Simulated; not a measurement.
# One crystal, many levels of theory: Si2MoN4 (MoSi2N4 type monolayer)

Which level of theory is worth its cost for the gap of Si2MoN4 (MoSi2N4 type monolayer)?

Program: an electronic-structure code. Level of theory: density functionals, hybrids and G0W0, plane waves, PAW. Results are calculated unless marked as measured.

### 1. Set-up

The cell holds 7 atoms: 1 Mo, 4 N and 2 Si. Cell: a = 2.878 Å, b = 2.878 Å, c = 37.100 Å, α = 90.0°, β = 90.0°, γ = 120.0°. It derives from Mo1N4Si2. Vacuum lies along c.

The structure was relaxed with PBEsol-D3(BJ). At the settings of the band run the largest force is still 0.09 eV/Å. The runs that relaxed it are not among those shown. The Coulomb interaction is cut off across the vacuum.

### 2. PBEsol on the 9×9×1 mesh

Levels along a band path, at the cheap level, show where the edges lie and whether the meshes to come will hold them.

This step: DFT, PBEsol, plane waves, PAW; PAW set soft_1.

File input.yaml:

```yaml
crystal:
  lattice:
    - [2.8780340229, 0.0, 0.0]
    - [-1.4390170115, 2.4924505768, 0.0]
    - [0.0, 0.0, 37.1]
  atoms:
    - { symbol: Mo, position: [0.0, 0.0, 0.5] }
    - { symbol: "N", position: [0.3333333333, 0.6666666667, 0.5332612056] }
    - { symbol: "N", position: [0.3333333333, 0.6666666667, 0.4667387944] }
    - { symbol: Si, position: [0.3333333333, 0.6666666667, 0.5800318078] }
    - { symbol: Si, position: [0.3333333333, 0.6666666667, 0.4199681922] }
    - { symbol: "N", position: [0.6666666667, 0.3333333333, 0.593824925] }
    - { symbol: "N", position: [0.6666666667, 0.3333333333, 0.406175075] }
  periodic: [true, true, false]
kpoints:
  mp_grid: { grid: [9, 9, 1] }
  band_path:
    path:
      - [0, 0, 0]
      - [0.5, 0, 0]
      - [0.3333333333333, 0.3333333333333, 0]
      - [0, 0, 0]
    npoints: 10
hamiltonian:
  xc: pbesol
  pseudopotentials: { kind: paw, paw: { folder: soft_1 }, xc_functional: pbe }
scf:
  occupations: { method: fermi_dirac, width: 0.02 }
  n_extra_bands: 6
output:
  eigenvalues: true
  forces: true
  stress: true
  write_density: true
  write_potential: true
  elf: true
  volumetric_format: npy
```

Run with:

```
> dft run input.yaml --threads 2 --pin off --max-ram 92160MiB --backend cuda --events-out ev --progress --plain --runs-dir out --devices 1 --max-vram 13GiB
```

Numbers of over 12 decimals in the logs are rounded to 6 here.

What it wrote:

```text
scf.n_extra_bands = 6 over 21 filled bands (N_el = 42.0): the run solves 27 bands
GPUs: using 1 of 1 available (devices: 1).
Engine: dft, x86_64-unknown-linux-gnu
Pseudopotentials: kind: paw
Pseudopotential: Mo, paw, valence charge 14, recommended cutoff 420 eV (normal), soft_1/Mo.paw
Pseudopotential: N, paw, valence charge 5, recommended cutoff 420 eV (normal), soft_1/N.paw
Pseudopotential: Si, paw, valence charge 4, recommended cutoff 420 eV (normal), soft_1/Si.paw
Functional definition: PBEsol
  exchange = pbesol_x
  correlation = pbesol_c
device memory: the entry about to start is reckoned to put 2.0 GiB on a device that reports 47.1 GiB free (of which the cap on the GPU budget leaves the run 13.0 GiB)
GPU FFT provider: cuFFT
GPU libraries: cuBLAS 13.8.2, cuFFT 12.4.0, cuSOLVER 12.3.4
Crystal: 7 atoms, lattice volume = 266.132 Å³
Basis set: ecut = 420 eV, 5223 PW (Γ), exchange–correlation on 40×40×500 points (8 copies of the dense FFT grid, shifted against one another)
Bands: 27, of which v1, the nominal top of the filled ones, is band 21 counted from 1 (20 counted from 0)
Symmetry: 12 space group operations
Space group: P-6m2 (ITA 187), of the structure as read, at distance tolerance 6.4e-5 Å
k-points: 12 of 81 (time reversal used)
Non-local potential: Mo, projectors of the file, l = 0: 3, l = 1: 2, l = 2: 2, l = 3: 1
Non-local potential: N, projectors of the file, l = 0: 2, l = 1: 2, l = 2: 1
Non-local potential: Si, projectors of the file, l = 0: 2, l = 1: 2, l = 2: 1
PAW form: soft (Blöchl's): semilocal exchange-correlation on the pseudo side does not see the compensation charge
PAW frozen core: Mo, regenerated for the run's functional, and the local potential with it (the file was generated under x = pbe(κ = 0.804, μ = 0.219515), c = pbe(β = 0.066725))
PAW frozen core: N, regenerated for the run's functional, and the local potential with it (the file was generated under x = pbe(κ = 0.804, μ = 0.219515), c = pbe(β = 0.066725))
PAW frozen core: Si, regenerated for the run's functional, and the local potential with it (the file was generated under x = pbe(κ = 0.804, μ = 0.219515), c = pbe(β = 0.066725))
PAW one-centre angular grid: Mo, 590 points (default); XC on 64 Gauss nodes
PAW one-centre angular grid: N, 110 points (default); XC on 64 Gauss nodes
PAW one-centre angular grid: Si, 110 points (default); XC on 64 Gauss nodes
Initial density: superposition of atomic densities (neutral atoms: chi_scale 0, normalization atom)
Initial wavefunctions: pseudopotential atomic-orbital guess
GPU buffer pool allocated for 100000 grid points (all kernels)
GPU transforms: local potential and band sums: pruned to the plane-wave sphere, on 20×20×250
Functional: x = pbesol(κ = 0.804, μ = 0.123457), c = pbesol(β = 0.046)
SCF iter   1: F=—  HF=-7671.175389 eV  |F-HF|=—  |Δ(HF+E_count)|=         —  Δρ=1.04e-1  dr2=3.38e1  ethr=3.10e-3  ⟨swp⟩=16.2  Hψ=3078  notcnv=0
preconditioner: auto → Resta (q_TF=auto, 2.006 Å⁻¹)  ε∞=2.0  [insulator: Δε(μ)=2.079 eV  Ē_g=13.444 eV  σ=0.020 eV  W_gap=1.00  n_scr=22 (ndim 8)  ℏωp=13.3 eV  f_vac=0.710  D(μ)=0.00/eV (n_scr^D=0)  ε∞_Penn≈2.0  vacuum switching on, ρ_ref=1.3e-2 e/Å³]
SCF iter   2: F=—  HF=-7664.456178 eV  |F-HF|=—  |Δ(HF+E_count)|=    6.72e0  Δρ=6.43e-2  dr2=1.69e1  ethr=3.10e-3  ⟨swp⟩=6.2  Hψ=1359  notcnv=0  defer=24
SCF iter   3: F=—  HF=-7662.243337 eV  |F-HF|=—  |Δ(HF+E_count)|=    2.21e0  Δρ=2.27e-2  dr2=1.57e0  ethr=3.10e-3  ⟨swp⟩=5.1  Hψ=1006  notcnv=0  defer=12
SCF iter   4: F=—  HF=-7661.934708 eV  |F-HF|=—  |Δ(HF+E_count)|=   3.09e-1  Δρ=1.02e-2  dr2=1.63e-1  ethr=3.10e-3  ⟨swp⟩=2.7  Hψ=598  notcnv=0  defer=12
SCF iter   5: F=—  HF=-7661.943187 eV  |F-HF|=—  |Δ(HF+E_count)|=   8.48e-3  Δρ=4.54e-3  dr2=7.60e-2  ethr=3.88e-4  ⟨swp⟩=3.4  Hψ=871  notcnv=0  defer=12
SCF iter   6: F=—  HF=-7661.930390 eV  |F-HF|=—  |Δ(HF+E_count)|=   1.28e-2  Δρ=2.24e-3  dr2=1.81e-2  ethr=1.81e-4  ⟨swp⟩=2.9  Hψ=583  notcnv=0  defer=12
SCF iter   7: F=—  HF=-7661.928476 eV  |F-HF|=—  |Δ(HF+E_count)|=   1.91e-3  Δρ=4.77e-4  dr2=6.04e-4  ethr=4.30e-5  ⟨swp⟩=3.5  Hψ=719  notcnv=0  defer=12
SCF iter   8: F=—  HF=-7661.928237 eV  |F-HF|=—  |Δ(HF+E_count)|=   2.39e-4  Δρ=1.76e-4  dr2=5.56e-5  ethr=1.44e-6  ⟨swp⟩=4.0  Hψ=835  notcnv=0  defer=12
SCF iter   9: F=—  HF=-7661.928205 eV  |F-HF|=—  |Δ(HF+E_count)|=   3.23e-5  Δρ=6.58e-5  dr2=3.01e-5  ethr=1.32e-7  ⟨swp⟩=3.7  Hψ=768  notcnv=0  defer=12
SCF iter  10: F=—  HF=-7661.928201 eV  |F-HF|=—  |Δ(HF+E_count)|=   3.82e-6  Δρ=1.39e-5  dr2=9.83e-7  ethr=7.18e-8  ⟨swp⟩=3.0  Hψ=540  notcnv=0  defer=12
SCF iter  11: F=-7661.928201 eV  HF=-7661.928201 eV  |F-HF|=1.82e-8  |Δ(HF+E_count)|=   6.40e-8  Δρ=2.05e-6  dr2=2.89e-8  ethr=2.38e-10  ⟨swp⟩=28.8  Hψ=5014  notcnv=0
SCF 1 converged in 11 iterations: F = -7661.928201 eV  dr2 = 2.89e-8
[...]
device memory: the entry about to start is reckoned to put 2.3 GiB on a device that reports 46.3 GiB free (of which the cap on the GPU budget leaves the run 13.0 GiB)
NSCF: frozen V_eff on 31 k-points, pencils in batches of 32, up to order 120
WARN: The output density's exchange-correlation potential varies sharply where the density is thin. Do not read a vacuum level from v_tot or v_xc, or from such a field of the output density. On a cell that repeats whose density bears no net charge and no dipole along the vacuum's axis use v_es (v_loc + v_h of the components); under efield.dipole_correction with no amplitude use v_es + v_field, which holds any externa [...]
SCF converged after 11 iterations
Free energy (F): -7661.928201 eV
Harris-Foulkes:  -7661.928201 eV  (|F-HF|=1.82e-8)
Internal energy: -7661.928201 eV  (E = F + TS)
E sigma→0 (E₀):  -7661.928201 eV
Fermi energy:    -4.531044 eV
--- Per-component energies (eV) ---
  E_band       = -818.454693
  E_kinetic    = 1037.945689
  E_local      = -150279.866360  (includes V_loc(G=0)·N_el)
  E_nonlocal   = 331.487647
  E_hartree    = 74479.733510
  E_xc         = -528.162022
  E_vxc        = -622.026058  (∫ρ·V_xc dr)
  E_paw        = -4643.122500  (= ΣΔE_a)
  E_vpaw       = -245.426322  (= ΣTr[D̂ρ^β])
  E_aug_tail   = 0.003463  (compensation charges beyond the density's cutoff)
  E_ewald      = 71939.667556
  E_core_change = 0.384817  (= ΣΔE_core)
  E_smearing   = -0.000000  (= −TS)
  E_closure    = -0.000000  (closes the sum)
  Σ components = -7661.928201   (vs F -7661.928201, Δ=0.00e0)
--- Forces (eV/Å), atoms counted from 1 ---
  atom   1  Mo     0.00000000    -0.00000000     0.00000000
  atom   2  N      0.00000000    -0.00000000     0.02020128
  atom   3  N      0.00000000    -0.00000000    -0.02020128
  atom   4  Si     0.00000000    -0.00000000     0.08698718
  atom   5  Si     0.00000000    -0.00000000    -0.08698718
  atom   6  N      0.00000000     0.00000000     0.03716845
  atom   7  N      0.00000000     0.00000000    -0.03716845
  max |Σ_I F_I| component: 3.89e-16 eV/Å
--- 2D stress c σ (N/m, compression-positive) ---
        3.291772       0.000000       0.000000
        0.000000       3.291772       0.000000
        0.000000       0.000000       0.000000
  P = ½ c Tr σ = 3.2918 N/m
--- Band table (eV; the first three rows and the last of 12) ---
  k-point 0: bands = [... 17 lower, -8.0668, -8.0668, -7.7987, -5.4136, -2.5556, -2.5556, -2.2553, -2.2553, ... 2 higher]
  k-point 1: bands = [... 17 lower, -8.3326, -8.3038, -7.5922, -5.6818, -2.7313, -2.6006, -2.3279, -1.9202, ... 2 higher]
  k-point 2: bands = [... 17 lower, -8.7347, -8.6495, -7.7259, -6.4325, -2.6587, -2.6446, -2.0436, -1.2107, ... 2 higher]
  k-point 11: bands = [... 17 lower, -8.5205, -8.0707, -7.6993, -5.7795, -3.6346, -1.2161, -0.3812, -0.2493, ... 2 higher]
```

Run time: 7 s. Hardware: 1 × NVIDIA H100 80GB HBM3 (shared by 6 runs) with 2 threads of AMD EPYC 7R13 (Zen 3), shared host; peak memory 0.99 GiB.

In the SCF lines HF is the Harris–Foulkes energy and dr2 the Hartree energy of the density residual, in eV; the loop may stop once dr2 is under the threshold and the program's other checks hold. Hψ counts applications of the Hamiltonian.

Numbers from this step:

| Quantity | Value |
| --- | --- |
| filled bands | 21 |
| gap | 1.779 eV |
| valence top at | Γ |
| conduction bottom at | K |
| least direct gap | 2.145 eV |
| cell height | 37.1 Å |
| thickness between outer atoms | 6.962 Å |
| ionisation potential (top face) | 5.414 eV |
| electron affinity (top face) | 3.635 eV |

The gap is indirect, with the least direct gap 0.37 eV higher.

### 3. PBEsol+SOC on the 9×9×1 mesh

Spin-orbit coupling can split or shift the edges; a non-collinear run measures by how much.

This step: DFT, PBEsol with spin-orbit coupling, plane waves, PAW; PAW set soft_1.

Edit input.yaml of step 2 so:

```diff
@@ -17,14 +17,13 @@
   band_path:
-    path:
-      - [0, 0, 0]
-      - [0.5, 0, 0]
-      - [0.3333333333333, 0.3333333333333, 0]
-      - [0, 0, 0]
-    npoints: 10
+    path: [[0.0, 0.0, 0.0], [0.5, 0.0, 0.0], [0.3333333333, 0.3333333333, 0.0]]
+    npoints: 1
 hamiltonian:
   xc: pbesol
-  pseudopotentials: { kind: paw, paw: { folder: soft_1 }, xc_functional: pbe }
+  pseudopotentials: { kind: paw_fr, paw: { folder: soft_1 }, xc_functional: pbe }
 scf:
-  occupations: { method: fermi_dirac, width: 0.02 }
-  n_extra_bands: 6
+  occupations: { method: fixed }
+  n_extra_bands: 12
+magnetization:
+  noncollinear: true
+  spin_orbit: true
 output:
@@ -33,5 +32 @@
   stress: true
-  write_density: true
-  write_potential: true
-  elf: true
-  volumetric_format: npy
```

What it wrote:

```text
[...]
GPUs: using 1 of 1 available (devices: 1).
[...]
non-collinear run that drives no moment, with spin-orbit: no starting moment large enough to seed its density (crystal.atoms[].spin), no starting occupations that ask for one, no magnetisation constraint and no magnetic field, so the semilocal B_xc is pinned to zero
[...]
GPU FFT provider: cuFFT
GPU libraries: cuBLAS 13.8.2, cuFFT 12.4.0, cuSOLVER 12.3.4
Crystal: 7 atoms, lattice volume = 266.132 Å³
Basis set: ecut = 420 eV, 5223 PW (Γ), exchange–correlation on 40×40×500 points (8 copies of the dense FFT grid, shifted against one another)
Bands: 54, of which v1, the nominal top of the filled ones, is band 42 counted from 1 (41 counted from 0)
Symmetry: 12 space group operations + 12 with time reversal
[...]
k-points: 12 of 81 (time reversal used)
[...]
atom   3  N     -0.00000000    -0.00000000    -0.02014224
  atom   4  Si     0.00000000    -0.00000000     0.08664802
  atom   5  Si     0.00000000    -0.00000000    -0.08664802
  atom   6  N      0.00000000     0.00000000     0.03718899
  atom   7  N     -0.00000000     0.00000000    -0.03718899
  max |Σ_I F_I| component: 4.26e-16 eV/Å
--- 2D stress c σ (N/m, compression-positive) ---
        3.285325       0.000000       0.000000
       -0.000000       3.285325       0.000000
        0.000000       0.000000       0.000000
  P = ½ c Tr σ = 3.2853 N/m
--- Band table (eV; the first three rows and the last of 12) ---
  k-point 0: bands = [... 38 lower, -7.7994, -7.7994, -5.4135, -5.4135, -2.6046, -2.6046, -2.5145, -2.5145, ... 8 higher]
  k-point 1: bands = [... 38 lower, -7.5930, -7.5930, -5.6815, -5.6815, -2.7476, -2.7476, -2.5910, -2.5910, ... 8 higher]
  k-point 2: bands = [... 38 lower, -7.7263, -7.7263, -6.4317, -6.4317, -2.6971, -2.6971, -2.6115, -2.6115, ... 8 higher]
  k-point 11: bands = [... 38 lower, -7.7139, -7.6835, -5.8429, -5.7150, -3.6371, -3.6344, -1.3091, -1.1257, ... 8 higher]
[key lines of the parts left out:]
SCF converged after 10 iterations
Magnetization: |M| = 0.0000 μB,  M = (+0.0000, +0.0000, +0.0000) μB
Free energy (F): -7663.079553 eV
Fermi energy:    -5.413506 eV
```

Elapsed: 9.8 s, on 1 × NVIDIA H100 80GB HBM3 (shared by 6 runs) with 2 threads; peak memory 1 GiB; 14 s of CPU time.

Numbers from this step:

```yaml
gap: 1.776 eV
valence_top_at: Γ
conduction_bottom_at: K
least_direct_gap: 2.078 eV
cell_height: 37.1 Å
thickness_between_outer_atoms: 6.962 Å
ionisation_potential_top_face: 5.414 eV
electron_affinity_top_face: 3.637 eV
```

The gap is that of PBEsol.

### 4. HSE06 on the 9×9×1 mesh

The screened hybrid is the usual rung above semilocal functionals: a quarter of exact exchange, cut off beyond a few ångström.

This step: DFT, HSE06, plane waves, PAW; PAW set soft_1.

Edit input.yaml of step 3 so:

```diff
@@ -20,13 +20,8 @@
 hamiltonian:
-  xc: pbesol
-  pseudopotentials: { kind: paw_fr, paw: { folder: soft_1 }, xc_functional: pbe }
+  xc: hse06
+  pseudopotentials: { kind: paw, paw: { folder: soft_1 } }
 scf:
   occupations: { method: fixed }
-  n_extra_bands: 12
-magnetization:
-  noncollinear: true
-  spin_orbit: true
+  n_extra_bands: 6
 output:
   eigenvalues: true
-  forces: true
-  stress: true
```

What it wrote:

```text
[...]
GPUs: using 1 of 1 available (devices: 1).
[...]
davidson cushion auto → on  (no smearing: the cushion is to keep the highest requested band from converging to the state above it; pin scf.eigensolver.cushion to override)
[...]
GPU FFT provider: cuFFT
GPU libraries: cuBLAS 13.8.2, cuFFT 12.4.0, cuSOLVER 12.3.4
Crystal: 7 atoms, lattice volume = 266.132 Å³
Basis set: ecut = 420 eV, 5223 PW (Γ)
[...]
k-point 0: bands = [... 17 lower, -8.8547, -8.8547, -8.6879, -5.9354, -2.1677, -2.1677, -1.7085, -1.7085, ... 2 higher]
  k-point 1: bands = [... 17 lower, -9.1858, -9.1161, -8.4630, -6.2415, -2.3490, -2.2228, -1.7817, -1.3447, ... 2 higher]
  k-point 2: bands = [... 17 lower, -9.6598, -9.5675, -8.6141, -7.0423, -2.2953, -2.2905, -1.4718, -0.5694, ... 2 higher]
  k-point 11: bands = [... 17 lower, -9.4098, -9.0482, -8.6089, -6.2284, -3.5910, -0.6820, 0.3120, 0.5190, ... 2 higher]
  the weakly bound empty levels are not read free of the cell's end (exact_exchange)
[key lines of the parts left out:]
Free energy (F): -7772.939023 eV
Fermi energy:    -5.935422 eV
```

Elapsed: 28 s, on 1 × NVIDIA H100 80GB HBM3 (shared by 6 runs) with 2 threads; peak memory 1.8 GiB.

Numbers from this step:

```yaml
gap: 2.344 eV
valence_top_at: Γ
conduction_bottom_at: K
least_direct_gap: 2.637 eV
ionisation_potential_top_face: 5.936 eV
electron_affinity_top_face: 3.591 eV
```

The gap stands +0.57 eV against PBEsol.

### 5. G0W0@PBEsol, 9×9×1 mesh, 316 empty bands, screening to 65 eV, PAW set soft_1 files

G0W0 replaces the xc potential by the self-energy, built once from these orbitals. Only a window of levels is corrected, while the sums run over the empty bands that the input names. This step takes PAW set soft_1 files.

This step: G0W0 on PBEsol, plane waves, PAW; PAW set soft_1.

Edit input.yaml of step 4 so:

```diff
@@ -16,12 +16,13 @@
   mp_grid: { grid: [9, 9, 1] }
-  band_path:
-    path: [[0.0, 0.0, 0.0], [0.5, 0.0, 0.0], [0.3333333333, 0.3333333333, 0.0]]
-    npoints: 1
 hamiltonian:
-  xc: hse06
-  pseudopotentials: { kind: paw, paw: { folder: soft_1 } }
+  xc: pbesol
+  pseudopotentials: { kind: paw, paw: { folder: soft_1 }, xc_functional: pbe }
 scf:
   occupations: { method: fixed }
-  n_extra_bands: 6
-output:
-  eigenvalues: true
+  convergence: { dr2_threshold: 1.0e-10 }
+gw:
+  n_empty_bands: 316
+  ecut_chi: 65.0
+  qp_bands: [v2, c2]
+  qp_kpoints: band_edges
+  screening: { model: contour_deformation }
```

What it wrote:

```text
GPUs: using 1 of 1 available (devices: 1).
[...]
GPU FFT provider: cuFFT
GPU libraries: cuBLAS 13.8.2, cuFFT 12.4.0, cuSOLVER 12.3.4
Crystal: 7 atoms, lattice volume = 266.132 Å³
Basis set: ecut = 420 eV, 5223 PW (Γ)
Bands: 28, of which v1, the nominal top of the filled ones, is band 21 counted from 1 (20 counted from 0)
Symmetry: 12 space group operations
[...]
k-points: 12 of 81 (time reversal used)
[...]
1    23     -2.6003   -15.3018    -3.8855   -20.3526  0.7537    -1.4031    -1.4350  root
[...]
11    20     -7.6990   -21.0090     3.2692   -17.2421  0.7589    -8.2015    -8.1966  root
    11    21     -5.7792   -20.8284     1.0468   -20.0292  0.7631    -5.5323    -5.5315  root
    11    22     -3.6343   -17.2570    -3.2184   -21.5794  0.7586    -2.5081    -2.5304  root
    11    23     -1.2158   -15.9685    -5.1106   -22.2393  0.7325    -0.0050    -0.0556  root
[key lines of the parts left out:]
SCF converged after 14 iterations
Free energy (F): -7661.928161 eV
Fermi energy:    -5.413281 eV
```

Run time: 60 s. Hardware: 1 × NVIDIA H100 80GB HBM3 (shared by 6 runs) with 2 threads; peak memory 1.7 GiB; 100 s of CPU time.

Numbers from this step:

```yaml
bands_summed: 337
plane_waves_in_the_screening_matrix: 283
g0w0_gap_on_the_mesh: 2.697 eV
k_of_the_valence_top: 0, 0, 0
k_of_the_conduction_bottom: 0.3333, 0.3333, 0
starting_gap_on_the_mesh: 1.779 eV
least_direct_g0w0_gap_on_the_computed_points: 3.001 eV
```

The gap on the mesh goes from 1.78 eV to 2.70 eV, a correction of +0.92 eV. Between the two edge states, bare exchange in place of the xc potential would open the gap by 5.34 eV, and correlation takes back 4.42 eV.

### 6. The ladder

Times are wall times on 1 × NVIDIA H100 80GB HBM3 (shared by 6 runs) with 2 threads of AMD EPYC 7R13 (Zen 3), shared host, good to a factor of about two. G0W0 rows are gaps on the mesh, lowered by the amount that the mesh misses the start's edges, a rough step that assumes the same correction there, and left as they are where G0W0 moved an edge. Each GW time includes its own self-consistent start, and the row with a band path holds that path's cost.

```
      level   mesh  empty bands, cutoff  gap (eV)  least direct gap (eV)   time
     PBEsol  9×9×1                    -      1.78                   2.14    7 s
 PBEsol+SOC  9×9×1                    -      1.78                   2.08  9.8 s
      HSE06  9×9×1                    -      2.34                   2.64   28 s
G0W0@PBEsol  9×9×1           316, 65 eV      2.70                      -   60 s
```

### 7. Outcome

| Item | Value |
| --- | --- |
| PBEsol | 1.78 eV |
| PBEsol+SOC | 1.78 eV |
| HSE06 | 2.34 eV |
| G0W0@PBEsol | 2.70 eV (337 bands) |
| how G0W0 is read | gap on the mesh, lowered by the amount that the mesh misses the start's edges, a rough step that assumes the same correction there |
| known limits | not at the basis limit; coarse mesh for a sheet; no spin-orbit coupling |

In words: No functional comes within 0.25 eV of G0W0@PBEsol. Of the functionals, HSE06 lies nearest G0W0@PBEsol (−0.35 eV), at 0.46 times its time. Spin-orbit coupling changes the PBEsol gap by −0.003 eV; only rows marked SOC hold it. Bands and cutoff are finite, so the gap is not at the basis limit. The miss can reach some tenths of an eV and take either sign; the mesh is an error of its own. The mesh in the plane is coarse for a sheet; gap and any exciton binding can still move on denser ones.

[Paths, hosts, dates, memory and timing lines, banners, echoed tables and standing remarks are left out of the program output.]

[Logs are printed without paths, hosts, clocks, repeated set-up lines and the standing remarks that a program may print on its own settings, such as how far it seeks lower states.]

[Runs of the session that timed out or met a known fault of the program may be left out.]

[Cells called generated may have been cut or substituted from an entry of the Crystallography Open Database or the Materials Project.]

[Hosts, paths, dates, database ids (printed as entryN), source tags and the programs' standing remarks are cut or masked in the printed files.]
